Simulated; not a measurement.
# Slab bands of 1T-BiTeBr, 4 layers, part 3 of 4

Aim: the slab bands of 1T-BiTeBr, 4 layers, with their weight on the outer layers.

Plane-wave DFT, PBE-D3(BJ), built-in PAW (the session's first sound run).

So far, work function, upper face (eV): step 3 (bands and layer weights) 3.79.

## Step 4: With spin-orbit coupling

This step: plane-wave DFT, PBE, fully relativistic PAW with spin-orbit coupling.

Heavy atoms split their bands by spin-orbit coupling, so the bands are run again with fully relativistic files.

Input file input.yaml:

```yaml
crystal:
  lattice:
    - [4.2809167756, 0.0, 0.0]
    - [-2.1404583878, 3.7073826791, 0.0]
    - [0.0, 0.0, 40.1938841733]
  atoms:
    - { symbol: Br, position: [0.6666666667, 0.3333333333, 0.2114749588] }
    - { symbol: Bi, position: [0.0, 0.0, 0.257207367] }
    - { symbol: Te, position: [0.3333333333, 0.6666666667, 0.301055158] }
    - { symbol: Br, position: [0.6666666667, 0.3333333333, 0.3741017418] }
    - { symbol: Bi, position: [0.0, 0.0, 0.4199578238] }
    - { symbol: Te, position: [0.3333333333, 0.6666666667, 0.4636453021] }
    - { symbol: Br, position: [0.6666666667, 0.3333333333, 0.5364064899] }
    - { symbol: Bi, position: [0.0, 0.0, 0.5822482961] }
    - { symbol: Te, position: [0.3333333333, 0.6666666667, 0.6259334168] }
    - { symbol: Br, position: [0.6666666667, 0.3333333333, 0.69911892] }
    - { symbol: Bi, position: [0.0, 0.0, 0.7448017103] }
    - { symbol: Te, position: [0.3333333333, 0.6666666667, 0.7885250412] }
hamiltonian:
  xc: pbe
  pseudopotentials: { kind: paw_fr }
magnetization:
  noncollinear: true
  spin_orbit: true
scf:
  occupations: { method: fermi_dirac, width: 0.05 }
  convergence: { dr2_threshold: 1.0e-08 }
efield:
  axis: 3
  dipole_correction: true
  ramp_position: 0.97
  ramp_width: 0.06
output:
  fatbands: true
  write_potential: true
  write_density: true
  volumetric_format: npy
kpoints:
  mp_grid: { grid: [12, 12, 1] }
  band_path:
    path: [[0, 0, 0], [0.5, 0, 0], [0.33333333, 0.33333333, 0], [0, 0, 0]]
    npoints: 14
```

The run is started by

```
dft run input.yaml --threads 4 --pin off --max-ram 12288MiB --backend cpu --events-out ev --progress --plain --runs-dir out
```

Numbers of over 12 decimals in the logs are rounded to 6 here.

What it wrote:

```text
[...]
non-collinear run that drives no moment, with spin-orbit: no starting moment large enough to seed its density (crystal.atoms[].spin), no starting occupations that ask for one, no magnetisation constraint and no magnetic field, so the semilocal B_xc is pinned to zero
Crystal: 12 atoms, lattice volume = 637.917 Å³
Basis set: ecut = 420 eV, 12393 PW (Γ)
Bands: 184, of which v1, the nominal top of the filled ones, is band 152 counted from 1 (151 counted from 0)
Symmetry: 6 space group operations + 6 with time reversal
[...]
k-points: 19 of 144 (time reversal used)
Projection manifold: j_resolved (fully-relativistic pseudo-atomic orbitals)
[...]
SCF iter   1: F=—  HF=-88824.598861 eV  |F-HF|=—  |Δ(HF+E_count)|=         —  Δρ=1.60e-2  dr2=4.32e0  dr2_m=0.00e0 (ungated)  ethr=2.88e-3  |M|=0.00e0 ∫|m|=0.00e0 μB  |m|>n=0.0e0 m-floor=0.0e0 τ_xc=0.0e0  β_m=0.30  p=-0.000 e·Å  D=-1.36e-7 V/Å  ΔV_dip=0.00 eV  dr2_dipole=7.44e-1  V_vac-E_F(+/−)=5.26/5.26 eV  ⟨swp⟩=6.9  Hψ=20948  notcnv=0  defer=11
[...]
spin=Noncollinear: Resta preconditioning applied to the charge; magnetization (m_x, m_y, m_z) channels mix plain (no charge-response kernel on spin).
SCF iter   2: F=—  HF=-88823.979521 eV  |F-HF|=—  |Δ(HF+E_count)|=   6.19e-1  Δρ=1.01e-2  dr2=1.47e1  dr2_m=0.00e0 (ungated)  ethr=2.84e-3  |M|=0.00e0 ∫|m|=0.00e0 μB  |m|>n=0.0e0 m-floor=0.0e0 τ_xc=0.0e0  β_m=0.23  p=0.246 e·Å  D=6.97e-2 V/Å  ΔV_dip=-2.80 eV  dr2_dipole=1.49e1  V_vac-E_F(+/−)=3.86/6.66 eV  ⟨swp⟩=2.6  Hψ=5955  notcnv=0  defer=242  recentre
[...]
spin=Noncollinear: LDOS preconditioning applied to the charge; magnetization (m_x, m_y, m_z) channels mix plain (no charge-response kernel on spin).
SCF iter   3: F=—  HF=-88824.004051 eV  |F-HF|=—  |Δ(HF+E_count)|=   2.45e-2  Δρ=1.12e-2  dr2=2.12e0  dr2_m=0.00e0 (ungated)  ethr=2.84e-3  |M|=0.00e0 ∫|m|=0.00e0 μB  |m|>n=0.0e0 m-floor=0.0e0 τ_xc=0.0e0  β_m=0.41  p=0.038 e·Å  D=1.09e-2 V/Å  ΔV_dip=-0.44 eV  dr2_dipole=7.03e-1  V_vac-E_F(+/−)=5.10/5.54 eV  ⟨swp⟩=1.4  Hψ=4062  notcnv=0  defer=235
[...]
SCF iter  16: F=-88823.579822 eV  HF=-88823.579822 eV  |F-HF|=1.18e-9  |Δ(HF+E_count)|=  5.53e-10  Δρ=4.64e-7  dr2=9.59e-10  dr2_m=0.00e0 (ungated)  ethr=6.58e-12  |M|=0.00e0 ∫|m|=0.00e0 μB  |m|>n=0.0e0 m-floor=0.0e0 τ_xc=0.0e0  p=0.181 e·Å  D=5.12e-2 V/Å  ΔV_dip=-2.06 eV  dr2_dipole=3.31e-11  V_vac-E_F(+/−)=4.29/6.35 eV  ⟨swp⟩=17.3  Hψ=16220  notcnv=0
SCF 1 converged in 16 iterations: F = -88823.579822 eV  dr2 = 9.59e-10
[...]
SCF converged after 16 iterations
Magnetization: |M| = 0.0000 μB,  M = (+0.0000, +0.0000, +0.0000) μB
Absolute magnetization: 0.0000 μB (∫|m|)
  site 0: m = (+0.0000, +0.0000, +0.0000) μB, |m| = 0.0000 μB  (R = 1.27 Å)
  site 1: m = (+0.0000, +0.0000, +0.0000) μB, |m| = 0.0000 μB  (R = 1.25 Å)
  site 2: m = (+0.0000, +0.0000, +0.0000) μB, |m| = 0.0000 μB  (R = 1.25 Å)
  site 3: m = (+0.0000, +0.0000, +0.0000) μB, |m| = 0.0000 μB  (R = 1.27 Å)
  site 4: m = (+0.0000, +0.0000, +0.0000) μB, |m| = 0.0000 μB  (R = 1.25 Å)
  site 5: m = (+0.0000, +0.0000, +0.0000) μB, |m| = 0.0000 μB  (R = 1.25 Å)
  site 6: m = (+0.0000, +0.0000, +0.0000) μB, |m| = 0.0000 μB  (R = 1.27 Å)
  site 7: m = (+0.0000, +0.0000, +0.0000) μB, |m| = 0.0000 μB  (R = 1.25 Å)
  site 8: m = (+0.0000, +0.0000, +0.0000) μB, |m| = 0.0000 μB  (R = 1.25 Å)
  site 9: m = (+0.0000, +0.0000, +0.0000) μB, |m| = 0.0000 μB  (R = 1.27 Å)
  site 10: m = (+0.0000, +0.0000, +0.0000) μB, |m| = 0.0000 μB  (R = 1.25 Å)
  site 11: m = (+0.0000, +0.0000, +0.0000) μB, |m| = 0.0000 μB  (R = 1.25 Å)
Free energy (F): -88823.579822 eV
[...]
Internal energy: -88823.570773 eV  (E = F + TS)
E sigma→0 (E₀):  -88823.575297 eV
Entropy (-TS):   -0.009048 eV (-0.754 meV/atom)
Fermi energy:    2.568740 eV
Dipole field:    D = 0.051224 V/Å  (p = 0.180583 e·Å, saw-weighted, corrected)
Work function:   Φ+ = 4.2906 eV   Φ− = 6.3495 eV
[...]
--- Band table (eV; the first three rows and the last of 19) ---
  k-point 0: bands = [... 148 lower, 2.3265, 2.3265, 2.4394, 2.4394, 2.4507, 2.4507, 2.7092, 2.7092, ... 28 higher]
  k-point 1: bands = [... 148 lower, 2.1757, 2.2297, 2.4910, 2.4988, 2.5648, 2.6644, 2.8963, 3.0054, ... 28 higher]
  k-point 2: bands = [... 148 lower, 2.0059, 2.0284, 2.4207, 2.4557, 2.8034, 2.9621, 3.2305, 3.3867, ... 28 higher]
  k-point 18: bands = [... 148 lower, 1.4790, 1.4843, 1.9316, 2.0019, 3.3900, 3.9609, 4.1076, 4.3283, ... 28 higher]
```

The job ended after 32 min (4 threads of Arm Neoverse V1, shared host; peak memory 9.2 GiB).

This step gave:

- energy at zero smearing: -88823.5753 eV
- work function, upper face: 4.291 eV
- work function, lower face: 6.349 eV
- dipole along the normal: 0.1806 e·Å
- step between the vacuum levels: -2.059 eV

Shares of the projected weight; 12 atomic layers. The electronic bands at the labelled points (eV, zero at the Fermi level):

```
  point  band 149  band 150  band 151  band 152  band 153  band 154  band 155  band 156
      Γ     -0.24     -0.24     -0.13     -0.13     -0.12     -0.12      0.14      0.14
halfway     -0.76     -0.73     -0.32     -0.31      0.32      0.71      0.82      1.15
      M     -1.06     -1.06     -0.67     -0.67      0.79      0.79      1.20      1.20
halfway     -0.98     -0.93     -0.73     -0.60      0.95      1.30      1.38      1.65
      K     -1.09     -1.08     -0.64     -0.57      0.82      1.39      1.54      1.76
halfway     -0.77     -0.70     -0.36     -0.27      0.70      0.96      1.09      1.30
      Γ     -0.24     -0.24     -0.13     -0.13     -0.12     -0.12      0.14      0.14
```

Of the projections kept (top two layers, bottom two layers, interior), the largest for each band there; the rest of the weight can lie on other orbitals:

```
point                band 149                band 150                band 151                band 152             band 153             band 154             band 155             band 156
    Γ     top two layers 0.63     top two layers 0.63           interior 0.80           interior 0.80        interior 0.79        interior 0.79        interior 0.95        interior 0.95
    M  bottom two layers 0.51  bottom two layers 0.51           interior 0.68           interior 0.68  top two layers 0.77  top two layers 0.77        interior 0.88        interior 0.88
    K           interior 0.92           interior 0.70  bottom two layers 0.55  bottom two layers 0.51  top two layers 0.65        interior 0.80  top two layers 0.70  top two layers 0.63
    Γ     top two layers 0.63     top two layers 0.63           interior 0.80           interior 0.80        interior 0.79        interior 0.79        interior 0.95        interior 0.95
```

Surface states, by row:

```
point  level (eV from the Fermi level)  share on the top two layers  share on the bottom two layers
    Γ                           -1.551                      2.04e-4                          0.7224
    Γ                           -1.551                      2.04e-4                          0.7224
    Γ                           -1.468                       0.9078                         3.56e-5
    Γ                           -1.468                       0.9078                         3.56e-5
    Γ                           -1.445                            0                          0.9922
    Γ                           -1.445                            0                          0.9922
    Γ                            -1.19                       0.9632                               0
    Γ                            -1.19                       0.9632                               0
    Γ                          -0.2422                        0.627                         0.02318
    Γ                          -0.2422                        0.627                         0.02318
    Γ                             1.26                       0.8675                         2.61e-5
    Γ                             1.26                       0.8675                         2.61e-5
    Γ                            1.914                       0.9144                         2.09e-6
    Γ                            1.914                       0.9144                         2.09e-6
    K                           0.8213                       0.6542                        0.001863
    K                            1.539                       0.6986                        0.001074
    M                           -2.318                      0.02887                          0.6258
    M                           -2.318                      0.02887                          0.6258
    M                           0.7864                       0.7682                         4.24e-4
    M                           0.7864                       0.7682                         4.24e-4
```

The work function of the upper face is 4.29 eV.

## Step 5: Close to the zone centre

A Rashba splitting shows at small k, so a short path out of the zone centre is sampled finely.

Edit input.yaml of step 4 so:

```diff
@@ -39,4 +39,2 @@
   mp_grid: { grid: [12, 12, 1] }
-  band_path:
-    path: [[0, 0, 0], [0.5, 0, 0], [0.33333333, 0.33333333, 0], [0, 0, 0]]
-    npoints: 14
+  band_path: { path: [[0, 0, 0], [0.1777, 0, 0]], npoints: 30 }
```

What it wrote:

```text
[...]
Crystal: 12 atoms, lattice volume = 637.917 Å³
Basis set: ecut = 420 eV, 12393 PW (Γ)
Bands: 184, of which v1, the nominal top of the filled ones, is band 152 counted from 1 (151 counted from 0)
Symmetry: 6 space group operations + 6 with time reversal
[...]
k-points: 19 of 144 (time reversal used)
Projection manifold: j_resolved (fully-relativistic pseudo-atomic orbitals)
[...]
SCF iter  16: F=-88823.579822 eV  HF=-88823.579822 eV  |F-HF|=1.18e-9  |Δ(HF+E_count)|=  5.53e-10  Δρ=4.64e-7  dr2=9.59e-10  dr2_m=0.00e0 (ungated)  ethr=6.58e-12  |M|=0.00e0 ∫|m|=0.00e0 μB  |m|>n=0.0e0 m-floor=0.0e0 τ_xc=0.0e0  p=0.181 e·Å  D=5.12e-2 V/Å  ΔV_dip=-2.06 eV  dr2_dipole=3.31e-11  V_vac-E_F(+/−)=4.29/6.35 eV  ⟨swp⟩=17.3  Hψ=16220  notcnv=0
SCF 1 converged in 16 iterations: F = -88823.579822 eV  dr2 = 9.59e-10
[...]
SCF converged after 16 iterations
Magnetization: |M| = 0.0000 μB,  M = (+0.0000, +0.0000, +0.0000) μB
Absolute magnetization: 0.0000 μB (∫|m|)
  site 0: m = (+0.0000, +0.0000, +0.0000) μB, |m| = 0.0000 μB  (R = 1.27 Å)
  site 1: m = (+0.0000, +0.0000, +0.0000) μB, |m| = 0.0000 μB  (R = 1.25 Å)
  site 2: m = (+0.0000, +0.0000, +0.0000) μB, |m| = 0.0000 μB  (R = 1.25 Å)
  site 3: m = (+0.0000, +0.0000, +0.0000) μB, |m| = 0.0000 μB  (R = 1.27 Å)
  site 4: m = (+0.0000, +0.0000, +0.0000) μB, |m| = 0.0000 μB  (R = 1.25 Å)
  site 5: m = (+0.0000, +0.0000, +0.0000) μB, |m| = 0.0000 μB  (R = 1.25 Å)
  site 6: m = (+0.0000, +0.0000, +0.0000) μB, |m| = 0.0000 μB  (R = 1.27 Å)
  site 7: m = (+0.0000, +0.0000, +0.0000) μB, |m| = 0.0000 μB  (R = 1.25 Å)
  site 8: m = (+0.0000, +0.0000, +0.0000) μB, |m| = 0.0000 μB  (R = 1.25 Å)
  site 9: m = (+0.0000, +0.0000, +0.0000) μB, |m| = 0.0000 μB  (R = 1.27 Å)
  site 10: m = (+0.0000, +0.0000, +0.0000) μB, |m| = 0.0000 μB  (R = 1.25 Å)
  site 11: m = (+0.0000, +0.0000, +0.0000) μB, |m| = 0.0000 μB  (R = 1.25 Å)
Free energy (F): -88823.579822 eV
[...]
Internal energy: -88823.570773 eV  (E = F + TS)
E sigma→0 (E₀):  -88823.575297 eV
Entropy (-TS):   -0.009048 eV (-0.754 meV/atom)
Fermi energy:    2.568740 eV
Dipole field:    D = 0.051224 V/Å  (p = 0.180583 e·Å, saw-weighted, corrected)
Work function:   Φ+ = 4.2906 eV   Φ− = 6.3495 eV
[...]
--- Band table (eV; the first three rows and the last of 19) ---
  k-point 0: bands = [... 148 lower, 2.3265, 2.3265, 2.4394, 2.4394, 2.4507, 2.4507, 2.7092, 2.7092, ... 28 higher]
  k-point 1: bands = [... 148 lower, 2.1757, 2.2297, 2.4910, 2.4988, 2.5648, 2.6644, 2.8963, 3.0054, ... 28 higher]
  k-point 2: bands = [... 148 lower, 2.0059, 2.0284, 2.4207, 2.4557, 2.8034, 2.9621, 3.2305, 3.3867, ... 28 higher]
  k-point 18: bands = [... 148 lower, 1.4790, 1.4843, 1.9316, 2.0019, 3.3900, 3.9609, 4.1076, 4.3283, ... 28 higher]
```

Wall time 25 min (4 threads); peak memory 9.2 GiB; 1.6 h of CPU time.

Shares of the projected weight; 12 atomic layers. Electronic bands along the path, in eV, zero at the Fermi level:

```
  point  band 149  band 150  band 151  band 152  band 153  band 154  band 155  band 156
      Γ     -0.24     -0.24     -0.13     -0.13     -0.12     -0.12      0.14      0.14
halfway     -0.41     -0.35     -0.08     -0.04     -0.01      0.11      0.36      0.46
    end     -0.59     -0.57     -0.16     -0.13      0.24      0.44      0.68      0.87
```

Of the projections kept (top two layers, bottom two layers, interior), the largest for each band there; the rest of the weight can lie on other orbitals:

```
point             band 149             band 150       band 151       band 152             band 153             band 154       band 155       band 156
    Γ  top two layers 0.63  top two layers 0.63  interior 0.80  interior 0.80        interior 0.79        interior 0.79  interior 0.95  interior 0.95
  end        interior 0.96        interior 0.97  interior 0.66  interior 0.63  top two layers 0.78  top two layers 0.81  interior 0.90  interior 0.87
```

Surface states, by row:

```
point  level (eV from the Fermi level)  share on the top two layers  share on the bottom two layers
  end                            -2.92                      1.90e-4                          0.7966
  end                           -2.251                      7.84e-4                          0.7494
  end                           -1.841                       0.6974                        0.008259
  end                           -1.767                     0.001081                          0.9068
  end                           -1.348                       0.7163                        0.003236
  end                           -1.332                       0.7519                        0.001088
  end                           0.2418                       0.7815                         8.69e-4
  end                           0.4439                       0.8117                         5.06e-4
  end                             1.65                       0.5263                          0.1661
  end                             1.91                       0.8705                         1.45e-5
    Γ                           -1.551                      2.04e-4                          0.7224
    Γ                           -1.551                      2.04e-4                          0.7224
    Γ                           -1.468                       0.9078                         3.56e-5
    Γ                           -1.468                       0.9078                         3.56e-5
    Γ                           -1.445                            0                          0.9922
    Γ                           -1.445                            0                          0.9922
    Γ                            -1.19                       0.9632                               0
    Γ                            -1.19                       0.9632                               0
    Γ                          -0.2422                        0.627                         0.02318
    Γ                          -0.2422                        0.627                         0.02318
    Γ                             1.26                       0.8675                         2.61e-5
    Γ                             1.26                       0.8675                         2.61e-5
    Γ                            1.914                       0.9144                         2.09e-6
    Γ                            1.914                       0.9144                         2.09e-6
```

The levels on this short path go into the next step.

## Step 6: Spin splitting

This step: plane-wave DFT, PBE, fully relativistic PAW with spin-orbit coupling; spin splitting near the zone centre.

Levels that meet at the zone centre are followed outwards; a split that grows in proportion to k gives the Rashba parameter as ΔE/2k.

This step gave:

```
largest split over 2k that stays linear in k : 1.287 eV Å
```

[end of part 3 of 4]

[Logs are printed without paths, hosts, clocks, repeated set-up lines and the standing remarks that a program may print on its own settings, such as how far it seeks lower states.]

[Hosts, paths, dates, database ids (printed as entryN), source tags and the programs' standing remarks are cut or masked in the printed files.]

[Maps of the electrostatic potential energy from the program leave out the sawtooth potential of an applied field or a dipole correction, so their vacuum need not be flat; planar profiles and work functions include it.]
